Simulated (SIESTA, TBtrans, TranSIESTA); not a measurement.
# Transport through B chain with one bond drawn out by 0.9 Å, part 2 of 4

How does B chain with one bond drawn out by 0.9 Å carry current as the voltage rises? The current runs along the third cell vector; the first and last atoms are layers of the leads.

SIESTA 5.4.2, TranSIESTA 5.4.2 and TBtrans 5.4.2; PBE, numerical atomic orbitals (SZP), PseudoDojo norm-conserving files converted to PSML; Green functions with half-infinite leads (the session's first sound run).

So far. Step 2 (Bulk run of the lead): SIESTA lists orbital radii in bohr. The longest on the lead's atoms, 6.39 bohr, is 3.38 Å, so two such orbitals overlap up to 6.77 Å; the nearest atoms of layers two apart are 9.30 Å apart. The projectors of the pseudopotentials let the Hamiltonian reach a little farther than the overlap. Step 3 (The junction at zero bias, case first run): The open region is not held to a fixed charge; it ends 7.0e-5 electron over neutrality, which is small.

## Step 4: T(E) at 0 V, case first run

This step: PBE, numerical atomic orbitals (SZP), PseudoDojo norm-conserving files converted to PSML; open system by non-equilibrium Green functions (TBtrans 5.4.2).

T(E) comes from the Green function of the saved Hamiltonian with both leads attached, energy by energy.

Contents of TBT.fdf:

```
TS.Voltage 0 eV
%block TBT.k
  1 0 0 0.0
  0 1 0 0.0
  0 0 1 0.0
%endblock TBT.k
%block TBT.Contour.line
  from -2.0125 eV to 2.0125 eV
  delta 0.025 eV
  method mid-rule
%endblock TBT.Contour.line
TBT.T.Bulk true
TBT.DOS.Gf true
TBT.T.Eig 3
TBT.Elecs.Eta 0.0001 eV
TBT.DOS.A true
TBT.Current.Orb true
%include DEV.fdf
```

The run is started by

```bash
> OMP_NUM_THREADS=1 mpirun -n 2 tbtrans TBT.fdf > main.tbt0.out
```

The program printed:

```text
[set-up: chosen lines alone; mixer, timer, moment and ruler lines and repeats of a warning are left out throughout]
                           *  WELCOME TO TBtrans  *
reinit: Reading from file TBT.fdf
reinit: System Label: DEV
tbt: Number of transport k-points = 1
tbt: Electronic temperature (reference)             =  300.0000 K
tbt: No applied bias
tbt:           >> Electrodes <<
tbt: >> Left
tbt:   Chemical shift                               =    0.000000 eV
tbt:   Electronic temperature                       =  300.000000 K
tbt:   Electrode self-energy imaginary Eta          =  0.1000E-03 eV
tbt: >> Right
tbt:   Chemical shift                               =    0.000000 eV
tbt:   Electronic temperature                       =  300.000000 K
tbt:   Electrode self-energy imaginary Eta          =  0.1000E-03 eV
ts:              >> TBtrans contour <<
 Left principal cell is perfect!
 Right principal cell is perfect!
Region (4): [A]-device
  [ 6 -- 9 ]
  [ 1 -- 5 ]
  [ 6 -- 9 ]
  [ 10 -- 14 ]
  [ 6 -- 9 ]
Region (2): [TRI] device region
tbt: [memory] sum of electrode and sparse: 442.688 kB
tbt: Estimated file size of DEV.TBT.nc: 929.734 kB
[...]
Currents (ensure entire Fermi function window):
Left -> Right, V [V] / I [A]:  0.00000     V /  0.00000     A
Left -> Right, V [V] / P [W]:  0.00000     V /  0.00000     W
```

The job ended after 1.5 s (2 MPI ranks of Arm Neoverse V1, shared host; peak memory 0.17 GiB).

Numbers from this step:

* transmission at the Fermi level: 0.7189
* open channels of the lead: 1.999
* conductance: 0.7184 G₀
* thermopower: 0.7583 μV/K

One spin; set to 0 where a lead has no channel. The transmission by energy, zero at the Fermi level:

energy (eV), transmission and a bar:
```
   -2.000      0.000 
   -1.900      0.000 
   -1.800      0.000 
   -1.700      0.000 
   -1.600      0.000 
   -1.500      0.000 
   -1.400      0.000 
   -1.300      0.000 
   -1.200      0.000 
   -1.100      0.000 
   -1.000      0.000 
   -0.900      0.000 
   -0.800      0.258 ###########
   -0.700      0.453 ###################
   -0.600      0.574 ########################
   -0.500      0.647 ###########################
   -0.400      0.691 #############################
   -0.300      0.714 ##############################
   -0.200      0.724 ##############################
   -0.150      0.725 ##############################
   -0.100      0.724 ##############################
    0.000      0.719 ##############################
    0.100      0.709 #############################
    0.200      0.698 #############################
    0.300      0.684 ############################
    0.400      0.671 ############################
    0.500      0.657 ###########################
    0.600      0.643 ###########################
    0.700      0.630 ##########################
    0.800      0.618 ##########################
    0.900      0.607 #########################
    1.000      0.596 #########################
    1.100      0.586 ########################
    1.200      0.578 ########################
    1.300      0.570 ########################
    1.400      0.563 #######################
    1.500      0.557 #######################
    1.600      0.552 #######################
    1.700      0.548 #######################
    1.800      0.544 #######################
    1.900      0.542 ######################
    2.000      0.539 ######################
```

Mulliken DOS an atom, one spin over height of the atomic layer and energy from the Fermi level.

log10 of the mean of each cell in states/eV. Values, 12 rows by 4 columns:
```
-1.4 -0.6 -0.6 -1.4
-1.2 -0.6 -0.6 -1.2
-1.0 -0.5 -0.5 -1.0
-0.8 -0.5 -0.5 -0.8
-0.6 -0.4 -0.4 -0.6
-0.5 -0.4 -0.4 -0.5
-0.3 -0.3 -0.3 -0.3
-0.2 -0.3 -0.3 -0.2
-0.5 -0.6 -0.6 -0.5
-4.7 -4.9 -4.9 -4.7
-5.1 -5.2 -5.2 -5.1
-5.0 -4.8 -4.8 -5.0
```
Columns: height of the atomic layer (Å) from 8.53 to 14.1 (not evenly spaced); rows upwards: energy from the Fermi level (eV) from -2 to 2.

One spin. The open channels of the lead by energy, zero at the Fermi level:

energy (eV), open channels of the lead and a bar:
```
   -0.900       0.00 
   -0.800       2.00 ##############################
   -0.700       2.00 ##############################
   -0.600       2.00 ##############################
   -0.500       2.00 ##############################
   -0.400       2.00 ##############################
   -0.300       2.00 ##############################
   -0.200       2.00 ##############################
   -0.100       2.00 ##############################
    0.000       2.00 ##############################
    0.100       2.00 ##############################
    0.200       2.00 ##############################
    0.300       2.00 ##############################
    0.400       2.00 ##############################
    0.500       2.00 ##############################
    0.600       2.00 ##############################
    0.700       2.00 ##############################
    0.800       2.00 ##############################
    0.900       2.00 ##############################
    1.000       2.00 ##############################
    1.100       2.00 ##############################
    1.200       2.00 ##############################
    1.300       2.00 ##############################
    1.400       2.00 ##############################
    1.500       2.00 ##############################
    1.600       2.00 ##############################
    1.700       2.00 ##############################
    1.800       2.00 ##############################
    1.900       2.00 ##############################
    2.000       2.00 ##############################
```

One spin; device region. Density of states, device against energy, zero at the Fermi level; read off at these points:

```csv
energy (eV),"density of states, device (states/eV)"
-1.0,1.8e-4
-0.9,0.00136
-0.8,1.85
-0.7,2.20
-0.6,2.25
-0.5,2.21
-0.4,2.12
-0.3,2.01
-0.2,1.90
-0.1,1.79
0.0,1.68
0.1,1.58
0.2,1.48
0.3,1.39
0.4,1.30
0.5,1.22
0.6,1.14
0.7,1.07
0.8,1.01
0.9,0.949
1.0,0.894
1.1,0.844
1.2,0.798
1.3,0.756
1.4,0.718
1.5,0.684
1.6,0.653
1.7,0.625
1.8,0.599
1.9,0.577
2.0,0.557
```

The eigenchannel transmission by energy, zero at the Fermi level:

```csv
energy (eV),channel 1,channel 2,channel 3
-2.000,1.3e-9,1.1e-14,1.1e-14
-1.900,5.8e-10,2.9e-14,2.9e-14
-1.800,3.2e-10,7.3e-14,7.3e-14
-1.700,1.9e-10,1.8e-13,1.8e-13
-1.600,1.3e-10,4.5e-13,4.5e-13
-1.500,8.7e-11,1.1e-12,1.1e-12
-1.400,6.3e-11,3.0e-12,3.0e-12
-1.300,4.8e-11,8.5e-12,8.5e-12
-1.200,3.7e-11,2.8e-11,2.8e-11
-1.100,1.2e-10,1.2e-10,3.0e-11
-1.000,8.4e-10,8.4e-10,2.5e-11
-0.900,6.1e-8,6.1e-8,2.1e-11
-0.800,0.129,0.129,1.8e-11
-0.700,0.227,0.227,1.5e-11
-0.600,0.287,0.287,1.3e-11
-0.500,0.324,0.324,1.2e-11
-0.400,0.345,0.345,1.1e-11
-0.300,0.357,0.357,1.0e-11
-0.200,0.362,0.362,9.3e-12
-0.100,0.362,0.362,8.7e-12
0.000,0.359,0.359,8.3e-12
0.100,0.355,0.355,8.0e-12
0.200,0.349,0.349,7.7e-12
0.300,0.342,0.342,7.5e-12
0.400,0.335,0.335,7.4e-12
0.500,0.328,0.328,7.4e-12
0.600,0.322,0.322,7.4e-12
0.700,0.315,0.315,7.5e-12
0.800,0.309,0.309,7.7e-12
0.900,0.303,0.303,8.0e-12
1.000,0.298,0.298,8.3e-12
1.100,0.293,0.293,8.8e-12
1.200,0.289,0.289,9.4e-12
1.300,0.285,0.285,1.0e-11
1.400,0.282,0.282,1.1e-11
1.500,0.279,0.279,1.2e-11
1.600,0.276,0.276,1.4e-11
1.700,0.274,0.274,1.6e-11
1.800,0.272,0.272,1.9e-11
1.900,0.271,0.271,2.2e-11
2.000,0.270,0.270,2.8e-11
```

The conductance is 0.718 G0. The largest eigenchannels at the Fermi level pass 0.36 and 0.36. By hand: With G0 = 2e²/h = 77.48 µS, G = 0.718 × 77.48 µS = 55.7 µS, a resistance of 18.0 kΩ. Mott's formula S = −(π²k²T/3e) d ln T/dE has the factor 7.33 µV/K × eV at 300 K; T(−0.05 eV) = 0.7222 and T(+0.05 eV) = 0.7146 give a slope of -0.106 per eV and S ≈ 0.780 µV/K, against 0.758 from the full integral. The shot noise follows from the channels: F = ΣT(1 − T)/ΣT = 0.460 / 0.719 = 0.64.

## Step 5: Self-consistent junction under bias, bias 0.1 V

This step: PBE, numerical atomic orbitals (SZP), PseudoDojo norm-conserving files converted to PSML; open system by non-equilibrium Green functions (TranSIESTA 5.4.2).

The lower lead's level is set to +0.05 eV and the upper one's to -0.05 eV. The run starts from the density of the voltage before, since a large jump in bias often fails to converge.

Contents of DEV.fdf:

```
SystemLabel DEV
NumberOfAtoms 14
NumberOfSpecies 1
%block ChemicalSpeciesLabel
  1 5 B
%endblock ChemicalSpeciesLabel
LatticeConstant 1.0 Ang
%block LatticeVectors
  9.000000 0.000000 0.000000
  0.000000 9.000000 0.000000
  0.000000 0.000000 22.600000
%endblock LatticeVectors
AtomicCoordinatesFormat Ang
%block AtomicCoordinatesAndAtomicSpecies
  4.500000 4.500000 0.775000 1
  4.500000 4.500000 2.325000 1
  4.500000 4.500000 3.875000 1
  4.500000 4.500000 5.425000 1
  4.500000 4.500000 6.975000 1
  4.500000 4.500000 8.525000 1
  4.500000 4.500000 10.075000 1
  4.500000 4.500000 12.525000 1
  4.500000 4.500000 14.075000 1
  4.500000 4.500000 15.625000 1
  4.500000 4.500000 17.175000 1
  4.500000 4.500000 18.725000 1
  4.500000 4.500000 20.275000 1
  4.500000 4.500000 21.825000 1
%endblock AtomicCoordinatesAndAtomicSpecies
XC.Functional GGA
XC.Authors PBE
PAO.BasisSize SZP
PAO.EnergyShift 0.01 Ry
PAO.SplitNorm 0.15
Mesh.Cutoff 250 Ry
ElectronicTemperature 300 K
Spin non-polarized
MaxSCFIterations 120
SCF.MustConverge true
SCF.DM.Tolerance 0.002
SCF.H.Tolerance 0.03 eV
TS.SCF.DM.Tolerance 0.0001
TS.SCF.H.Tolerance 3.675e-04 Ry
SCF.Mixer.Method Pulay
SCF.Mixer.Weight 0.1
SCF.Mixer.History 4
WriteMullikenPop 1
%block kgrid.MonkhorstPack
  1 0 0 0.0
  0 1 0 0.0
  0 0 7 0.0
%endblock kgrid.MonkhorstPack
%block TS.Elecs
  Left
  Right
%endblock TS.Elecs
%block TS.Elec.Left
  HS ELEC.TSHS
  chemical-potential Left
  semi-inf-direction -A3
  electrode-position 1
  bulk true
  Eta 0.0001 eV
  Out-of-core true
  tbt.Out-of-core false
%endblock TS.Elec.Left
%block TS.Elec.Right
  HS ELEC.TSHS
  chemical-potential Right
  semi-inf-direction +A3
  electrode-position end -1
  bulk true
  Eta 0.0001 eV
  Out-of-core true
  tbt.Out-of-core false
%endblock TS.Elec.Right
%block TS.ChemPots
  Left
  Right
%endblock TS.ChemPots
%block TS.ChemPot.Left
  mu V/2
  contour.eq
    begin
      C-Left
      T-Left
    end
%endblock TS.ChemPot.Left
%block TS.Contour.C-Left
  part circle
  from -30.0 eV + V/2 to -10 kT + V/2
  points 25
  method g-legendre
%endblock TS.Contour.C-Left
%block TS.Contour.T-Left
  part tail
  from prev to inf
  points 10
  method g-fermi
%endblock TS.Contour.T-Left
%block TS.ChemPot.Right
  mu -V/2
  contour.eq
    begin
      C-Right
      T-Right
    end
%endblock TS.ChemPot.Right
%block TS.Contour.C-Right
  part circle
  from -30.0 eV - V/2 to -10 kT - V/2
  points 25
  method g-legendre
%endblock TS.Contour.C-Right
%block TS.Contour.T-Right
  part tail
  from prev to inf
  points 10
  method g-fermi
%endblock TS.Contour.T-Right
TS.Elecs.Neglect.Principal true
TS.Contours.Eq.Pole 2.5 eV
%block TS.Contours.nEq
  neq
%endblock TS.Contours.nEq
%block TS.Contour.nEq.neq
  part line
  from -|V|/2 - 5 kT to |V|/2 + 5 kT
  delta 0.02 eV
  method mid-rule
%endblock TS.Contour.nEq.neq
SaveElectrostaticPotential true
DM.UseSaveDM true
SolutionMethod transiesta
TS.Voltage 0.1 eV
TS.SCF.dQ.Converge false
TS.Contours.nEq.Eta 0.005 eV
```

The run is started by

```bash
> OMP_NUM_THREADS=1 mpirun -n 2 siesta DEV.fdf > main.scf0.1.out
```

The program printed:

```text
[set-up: chosen lines alone; mixer, timer, moment and ruler lines and repeats of a warning are left out throughout]
                           *  WELCOME TO SIESTA  *
reinit: Reading from file DEV.fdf
reinit: System Label: DEV
# WARNING: This information might be incomplete!
siesta: System type = chain
initatomlists: Number of atoms, orbitals, and projectors:     14   126   112
redata: Spin configuration                          = none
redata: Mesh Cutoff                                 =   250.0000 Ry
redata: Max. number of SCF Iter                     =      120
Total number of electrons:    42.000000
siesta: k-grid: Number of k-points = 4
ts: Voltage                                         =    0.1000 Volts
ts: Electronic temperature                          =  300.000000 K
ts: Solution method                                 =    BTD
ts:           >> Electrodes <<
ts: >> Left
ts:   Semi-infinite direction for electrode         = negative wrt. E3
ts:   Chemical shift                                =    0.050000 eV
ts:   Electronic temperature                        =  300.000000 K
ts:   Bulk H, S in electrode region                 =    T
ts: >> Right
ts:   Semi-infinite direction for electrode         = positive wrt. E3
ts:   Chemical shift                                =   -0.050000 eV
ts:   Electronic temperature                        =  300.000000 K
ts:   Bulk H, S in electrode region                 =    T
ts:            >> Residual contour <<
ts:    Number of poles                              =   16
ts:    Number of poles                              =   16
ts:          >> Equilibrium contour <<
ts:         >> non-Equilibrium contour <<
 Left principal cell is perfect!
 Right principal cell is perfect!
Attempting to read DM, EDM from TSDE file... Succeeded...
                     *  WELCOME TO TRANSIESTA  *
InitMesh: MESH = 90 x 90 x 216 = 1749600
InitMesh: Mesh cutoff (required, used) =   250.000   252.460 Ry
[...]
transiesta: Charge distribution, target =     42.00000
Total charge                  [Q]  :     42.00093
Device                        [D]  :     10.80778
Left                          [E1] :    13.94415
Left                 / device [C1] :     1.14008
Right                         [E2] :    13.94415
Right                / device [C2] :     1.14008
Other                         [O]  :      1.02469
Excess charge                [dQ]  :  9.27273E-04
ts-q:         D        E1        C1        E2        C2         dQ
ts-q:    10.791    13.944     1.147    13.944     1.129 -0.209E-01
[...]
iscf     Eharris(eV)        E_KS(eV)     FreeEng(eV)     dDmax    Ef(eV) dHmax(eV)
ts-scf:    1    -1562.985458    -1563.251802    -1563.251802  0.014612 -6.560800  0.779224
ts-q:    10.845    13.944     1.132    13.944     1.152  0.421E-01
ts-scf:    2    -1564.029031    -1563.718291    -1563.718291  0.026427 -6.560800  0.896744
ts-q:    10.790    13.944     1.138    13.944     1.140 -0.195E-01
ts-scf:    3    -1562.858491    -1563.315867    -1563.315867  0.014734 -6.560800  0.144731
ts-q:    10.808    13.944     1.139    13.944     1.140  0.980E-03
ts-scf:    4    -1563.612455    -1563.463126    -1563.463126  0.001882 -6.560800  0.010037
ts-q:    10.807    13.944     1.139    13.944     1.140 -0.608E-03
ts-scf:    5    -1563.441763    -1563.452576    -1563.452576  0.000232 -6.560800  0.006308
ts-q:    10.808    13.944     1.140    13.944     1.140  0.190E-03
ts-scf:    6    -1563.464315    -1563.458387    -1563.458387  0.000115 -6.560800  0.001806
ts-q:    10.808    13.944     1.140    13.944     1.140  0.169E-03
ts-scf:    7    -1563.458043    -1563.458216    -1563.458216  0.000108 -6.560800  0.001328
ts-q:    10.807    13.944     1.139    13.944     1.140  0.130E-03
ts-scf:    8    -1563.457476    -1563.457847    -1563.457847  0.000281 -6.560800  0.000519
ts-q:    10.808    13.944     1.139    13.944     1.140  0.157E-03
ts-scf:    9    -1563.458344    -1563.458094    -1563.458094  0.000012 -6.560800  0.000221
SCF Convergence by DM+H criterion
max |DM_out - DM_in|         :     0.0000122637
max |H_out - H_in|      (eV) :     0.0002210896
     Q(TS) - Q(dev)          :     0.0001570569
SCF cycle converged after 9 iterations
[...]
siesta: E_KS(eV) =            -1080.1419
[...]
Max    5.635594    constrained
[...]
Max    5.635594    constrained
[...]
transiesta: Charge distribution, target =     42.00000
Total charge                  [Q]  :     42.00016
Device                        [D]  :     10.80751
Left                          [E1] :    13.94415
Left                 / device [C1] :     1.13942
Right                         [E2] :    13.94415
Right                / device [C2] :     1.14025
Other                         [O]  :      1.02469
Excess charge                [dQ]  :  1.57057E-04
[...]
siesta: Final energy (eV):
siesta:  Band Struct. =    -444.945050
siesta:       Kinetic =     607.343470
siesta:       Hartree =    1093.886897
siesta:         Edftu =       0.000000
siesta:       Eso     =       0.000000
siesta:    Ext. field =       0.000000
siesta:         Exch. =    -371.134223
siesta:         Corr. =     -41.469386
siesta:     Bulk bias =       0.000000
siesta:   Exch.-corr. =    -412.603609
siesta:  Ion-electron =   -2760.294263
siesta:       Ion-ion =     391.525598
siesta:       Ekinion =       0.000000
siesta: D3 dispersion =       0.000000
siesta:         Total =   -1080.141905
ts:         E-dN  =       0.000689
ts:     Band Stru =    -138.281059
ts:       Kinetic =     178.644854
ts:      Ion-elec =   -2814.911835
ts:         Total =   -1563.458094
siesta:         Fermi =      -6.560800
siesta: Atomic forces (eV/Ang):
siesta:      1    0.000000    0.000000    0.051710
siesta:      2   -0.000000    0.000000    0.028217
siesta:      3    0.000000    0.000000   -0.206778
siesta:      4   -0.000000    0.000000    0.056970
siesta:      5   -0.000000    0.000000    0.667958
siesta:      6    0.000000    0.000000   -0.854615
siesta:      7    0.000000   -0.000000    5.554441
siesta:      8   -0.000000    0.000000   -5.635594
siesta:      9   -0.000000   -0.000000    0.936372
siesta:     10    0.000000   -0.000000   -0.650745
siesta:     11    0.000000    0.000000   -0.070839
siesta:     12   -0.000000   -0.000000    0.211678
siesta:     13    0.000000    0.000000   -0.016548
siesta:     14   -0.000000   -0.000000   -0.115382
siesta: ----------------------------------------
siesta:    Tot   -0.000000    0.000000   -0.043155
[...]
WARNING: BASIS_ENTHALPY and BASIS_HARRIS_ENTHALPY files are deprecated. They will be removed in future releases.
[...]
Mulliken Atomic Populations:
Atom #   charge [q] valence [e]  Species
     1    -0.000322    3.000322  B
     2    -0.006037    3.006037  B
     3     0.002608    2.997392  B
     4     0.012260    2.987740  B
     5    -0.034708    3.034708  B
     6    -0.080037    3.080037  B
     7     0.102621    2.897379  B
     8     0.106133    2.893867  B
     9    -0.076058    3.076058  B
    10    -0.035341    3.035341  B
    11     0.012487    2.987513  B
    12     0.002597    2.997403  B
    13    -0.006037    3.006037  B
    14    -0.000322    3.000322  B
--------------------
 Total    -0.000157
[...]
dhscf: Vacuum level (max, mean) =    0.001370   -0.127160 eV
[...]
Job completed
Job completed
```

It took 12 s on 2 MPI ranks; peak memory 0.59 GiB.

This step gave:

```yaml
excess_charge_of_the_open_region: 1.57e-4 e
```

Electrostatic, mean over the points within 1.5 Å of the atoms' projections. Potential energy less that at 0 V, bias 0.1 V against z:

```csv
z (Å),"potential energy less that at 0 V, bias 0.1 V (eV)"
0.0,0.0500
0.5,0.0488
1.0,0.0476
1.5,0.0465
2.0,0.0453
2.5,0.0442
3.0,0.0432
3.5,0.0422
4.0,0.0413
4.5,0.0406
5.0,0.0402
5.5,0.0402
6.0,0.0408
6.5,0.0412
7.0,0.0410
7.5,0.0418
8.0,0.0445
8.5,0.0457
9.0,0.0451
9.5,0.0489
10.0,0.0431
10.5,0.0165
11.0,0.00186
11.5,-6.1e-4
12.0,-0.0111
12.5,-0.0376
13.0,-0.0482
13.5,-0.0447
14.0,-0.0446
14.5,-0.0443
15.0,-0.0417
15.5,-0.0406
16.0,-0.0410
16.5,-0.0408
17.0,-0.0403
17.5,-0.0403
18.0,-0.0407
18.5,-0.0414
19.0,-0.0423
19.5,-0.0433
20.0,-0.0444
20.5,-0.0455
21.0,-0.0467
21.5,-0.0479
22.0,-0.0490
```

The open region is not held to a fixed charge; it ends 1.6e-4 electron over neutrality, which is small.

(Continued in part 3 of 4.)

[Logs are printed without paths, hosts, clocks, repeated set-up lines and the standing remarks that a program may print on its own settings, such as how far it seeks lower states.]

[Hosts, paths, dates, database ids (printed as entryN), source tags and the programs' standing remarks are cut or masked in the printed files.]

[The hand estimate by Mott's formula is printed only where it lies within 25 % of the full integral.]
